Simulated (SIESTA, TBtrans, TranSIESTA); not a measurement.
# 1,2-ethanediamine between two Cu chains: electron transport

Wanted: T(E) and the current-voltage curve of 1,2-ethanediamine between two Cu chains. The current runs along the third cell vector; the first and last atoms are layers of the leads.

Calculated with SIESTA 5.4.2, TranSIESTA 5.4.2 and TBtrans 5.4.2; LDA, numerical atomic orbitals (DZP), PseudoDojo norm-conserving files converted to PSML; Green functions with half-infinite leads, in the first sound run; inputs show where later runs differ.

**1. The starting structure**

The cell holds 24 atoms: 12 Cu, 2 N, 8 H and 2 C. Cell: a = 9.048 Å, b = 9.000 Å, c = 32.554 Å, α = 90.0°, β = 90.0°, γ = 90.0°. Regions: left electrode layer, 4 atoms (4 Cu); scattering region, 16 atoms (4 Cu, 2 N, 8 H and 2 C); right electrode layer, 4 atoms (4 Cu). Vacuum lies along a and b. The structure's axis is c.

As a file:

```cif
data_structure
_symmetry_space_group_name_H-M 'P 1'
_symmetry_Int_Tables_number 1
_cell_length_a 9.0476
_cell_length_b 9.0000
_cell_length_c 32.5540
_cell_angle_alpha 90.000
_cell_angle_beta 90.000
_cell_angle_gamma 90.000
_cell_volume 2650.82
loop_
_atom_site_label
_atom_site_type_symbol
_atom_site_fract_x
_atom_site_fract_y
_atom_site_fract_z
_atom_site_occupancy
Cu1 Cu 0.50000 0.50000 0.03533 1
Cu2 Cu 0.50000 0.50000 0.10598 1
Cu3 Cu 0.50000 0.50000 0.17663 1
Cu4 Cu 0.50000 0.50000 0.24728 1
Cu5 Cu 0.50000 0.50000 0.31793 1
Cu6 Cu 0.50000 0.50000 0.38859 1
N7 N 0.42636 0.50000 0.44553 1
H8 H 0.35921 0.59040 0.44848 1
H9 H 0.35921 0.40960 0.44848 1
H10 H 0.60660 0.59796 0.47501 1
H11 H 0.60660 0.40205 0.47501 1
C12 C 0.53579 0.50000 0.47855 1
C13 C 0.46421 0.50000 0.52145 1
H14 H 0.39340 0.59796 0.52499 1
H15 H 0.39340 0.40205 0.52499 1
H16 H 0.64079 0.40960 0.55152 1
H17 H 0.64079 0.59040 0.55152 1
N18 N 0.57364 0.50000 0.55447 1
Cu19 Cu 0.50000 0.50000 0.61141 1
Cu20 Cu 0.50000 0.50000 0.68207 1
Cu21 Cu 0.50000 0.50000 0.75272 1
Cu22 Cu 0.50000 0.50000 0.82337 1
Cu23 Cu 0.50000 0.50000 0.89402 1
Cu24 Cu 0.50000 0.50000 0.96467 1
```

**2. Bulk run of the lead**

First the electrode alone: a periodic run of one principal layer, saved for the self-energies. Its Fermi level is the reference for all that follows.

The input, ELEC.fdf:

```
SystemLabel ELEC
NumberOfAtoms 4
NumberOfSpecies 4
%block ChemicalSpeciesLabel
  1 29 Cu
  2 7 N
  3 1 H
  4 6 C
%endblock ChemicalSpeciesLabel
LatticeConstant 1.0 Ang
%block LatticeVectors
  9.047603 0.000000 0.000000
  0.000000 9.000000 0.000000
  0.000000 0.000000 9.200000
%endblock LatticeVectors
AtomicCoordinatesFormat Ang
%block AtomicCoordinatesAndAtomicSpecies
  4.523802 4.500000 1.150000 1
  4.523802 4.500000 3.450000 1
  4.523802 4.500000 5.750000 1
  4.523802 4.500000 8.050000 1
%endblock AtomicCoordinatesAndAtomicSpecies
XC.Functional LDA
XC.Authors PW92
PAO.BasisSize DZP
PAO.EnergyShift 0.01 Ry
PAO.SplitNorm 0.15
Mesh.Cutoff 300 Ry
ElectronicTemperature 300 K
Spin non-polarized
MaxSCFIterations 200
SCF.MustConverge true
SCF.DM.Tolerance 0.0001
SCF.H.Tolerance 0.001 eV
SCF.Mixer.Method Pulay
SCF.Mixer.Weight 0.1
SCF.Mixer.History 10
WriteMullikenPop 1
%block kgrid.MonkhorstPack
  1 0 0 0.0
  0 1 0 0.0
  0 0 34 0.0
%endblock kgrid.MonkhorstPack
Diag.ParallelOverK true
TS.HS.Save true
```

Command:

```console
OMP_NUM_THREADS=1 mpirun -n 4 siesta ELEC.fdf > main.lead.out
```

The program printed:

```text
[set-up: chosen lines alone; mixer, timer, moment and ruler lines and repeats of a warning are left out throughout]
                           *  WELCOME TO SIESTA  *
reinit: Reading from file ELEC.fdf
reinit: System Label: ELEC
Semicore shell(s) with  8 electrons included in the valence for Cu
%block PAO.Basis                 # Define Basis set
# WARNING: This information might be incomplete!
Cu                    5                    # Species label, number of l-shells
 n=3   0   1                         # n, l, Nzeta
   2.156
   1.000
 n=4   0   2                         # n, l, Nzeta
   6.229      4.484
   1.000      1.000
 n=3   1   1                         # n, l, Nzeta
   2.393
   1.000
 n=4   1   1                         # n, l, Nzeta
   6.229
   1.000
 n=3   2   2                         # n, l, Nzeta
   4.057      2.474
   1.000      1.000
N                     2                    # Species label, number of l-shells
 n=2   0   2                         # n, l, Nzeta
   3.968      2.641
   1.000      1.000
 n=2   1   2 P   1                   # n, l, Nzeta, Polarization, NzetaPol
   4.762      3.163
   1.000      1.000
H                     1                    # Species label, number of l-shells
 n=1   0   2 P   1                   # n, l, Nzeta, Polarization, NzetaPol
   5.296      3.586
   1.000      1.000
C                     2                    # Species label, number of l-shells
 n=2   0   2                         # n, l, Nzeta
   4.511      3.076
   1.000      1.000
 n=2   1   2 P   1                   # n, l, Nzeta, Polarization, NzetaPol
   5.414      3.684
   1.000      1.000
%endblock PAO.Basis
siesta: System type = chain
initatomlists: Number of atoms, orbitals, and projectors:      4    76    72
redata: Spin configuration                          = none
redata: Mesh Cutoff                                 =   300.0000 Ry
redata: Max. number of SCF Iter                     =      200
Total number of electrons:    76.000000
siesta: k-grid: Number of k-points = 18
Attempting to read DM from file... Failed...
InitMesh: MESH = 96 x 96 x 96 = 884736
InitMesh: Mesh cutoff (required, used) =   300.000   300.932 Ry
[...]
iscf     Eharris(eV)        E_KS(eV)     FreeEng(eV)     dDmax    Ef(eV) dHmax(eV)
   scf:    1   -19831.250387   -20352.856190   -20352.954754  3.639971  1.693138 63.700058
   scf:    2   -20689.710389   -20594.349042   -20594.374793  2.335568 -2.579977 11.910818
   scf:    3   -20605.418137   -20601.276504   -20601.312405  0.533937 -3.636056  4.295995
   scf:    4   -20602.024025   -20602.167015   -20602.186716  0.296261 -4.305016  0.518722
   scf:    5   -20602.218167   -20602.198478   -20602.221638  0.064800 -4.330644  0.199573
   scf:    6   -20602.202713   -20602.201203   -20602.225127  0.012129 -4.315033  0.057237
   scf:    7   -20602.198277   -20602.200538   -20602.225492  0.010366 -4.334354  0.075396
   scf:    8   -20602.201211   -20602.201334   -20602.225620  0.009802 -4.352993  0.058113
mix: Pulay -- inversion failed, > SVD [rank/size] 4 / 7
   scf:    9   -20602.200878   -20602.201220   -20602.225841  0.004930 -4.344107  0.008175
   scf:   10   -20602.201211   -20602.201216   -20602.225840  0.000067 -4.344158  0.008755
   scf:   11   -20602.201226   -20602.201221   -20602.225841  0.000052 -4.344367  0.007805
   scf:   12   -20602.201229   -20602.201225   -20602.225842  0.000073 -4.344858  0.006529
   scf:   13   -20602.201295   -20602.201261   -20602.225845  0.000488 -4.345642  0.000523
   scf:   14   -20602.201246   -20602.201254   -20602.225845  0.000212 -4.345873  0.001188
   scf:   15   -20602.201266   -20602.201260   -20602.225845  0.000084 -4.346058  0.000036
SCF Convergence by DM+H criterion
max |DM_out - DM_in|         :     0.0000835014
max |H_out - H_in|      (eV) :     0.0000360430
SCF cycle converged after 15 iterations
[...]
siesta: E_KS(eV) =           -20602.2013
[...]
Max    0.000016    constrained
[...]
siesta: Final energy (eV):
siesta:  Band Struct. =   -2862.571285
siesta:       Kinetic =    9513.756793
siesta:       Hartree =   17389.598325
siesta:         Edftu =       0.000000
siesta:       Eso     =       0.000000
siesta:    Ext. field =       0.000000
siesta:         Exch. =   -2325.971449
siesta:         Corr. =    -179.575584
siesta:     Bulk bias =       0.000000
siesta:   Exch.-corr. =   -2505.547033
siesta:  Ion-electron =  -44550.211831
siesta:       Ion-ion =    -449.797514
siesta:       Ekinion =       0.000000
siesta: D3 dispersion =       0.000000
siesta:         Total =  -20602.201260
siesta:         Fermi =      -4.346058
[...]
WARNING: BASIS_ENTHALPY and BASIS_HARRIS_ENTHALPY files are deprecated. They will be removed in future releases.
[...]
Mulliken Atomic Populations:
Atom #   charge [q] valence [e]  Species
     1    -0.000000   19.000000  Cu
     2     0.000000   19.000000  Cu
     3    -0.000000   19.000000  Cu
     4     0.000000   19.000000  Cu
--------------------
 Total    -0.000000
[...]
Job completed
Job completed
```

Run time: 7.5 s. Hardware: 4 MPI ranks of Intel Xeon Platinum 8375C at 2.90GHz (Ice Lake), shared host; peak memory 0.81 GiB.

Numbers from this step:

```yaml
free_energy: -20602.2258 eV
fermi_energy: -4.346 eV
orbitals: 76
largest_coupling_past_the_next_principal_layer: 0 eV
```

SIESTA lists orbital radii in bohr. The longest on the lead's atoms, 6.23 bohr, is 3.30 Å, so two such orbitals overlap up to 6.59 Å; the nearest atoms of layers two apart are 11.50 Å apart. The projectors of the pseudopotentials let the Hamiltonian reach a little farther than the overlap.

A principal layer may touch only the next one. The stored Hamiltonian has no element past the next layer.

(Continued in part 2 of 6.)

[Logs are printed without paths, hosts, clocks, repeated set-up lines and the standing remarks that a program may print on its own settings, such as how far it seeks lower states.]

[Hosts, paths, dates, database ids (printed as entryN), source tags and the programs' standing remarks are cut or masked in the printed files.]

[The hand estimate by Mott's formula is printed only where it lies within 25 % of the full integral.]
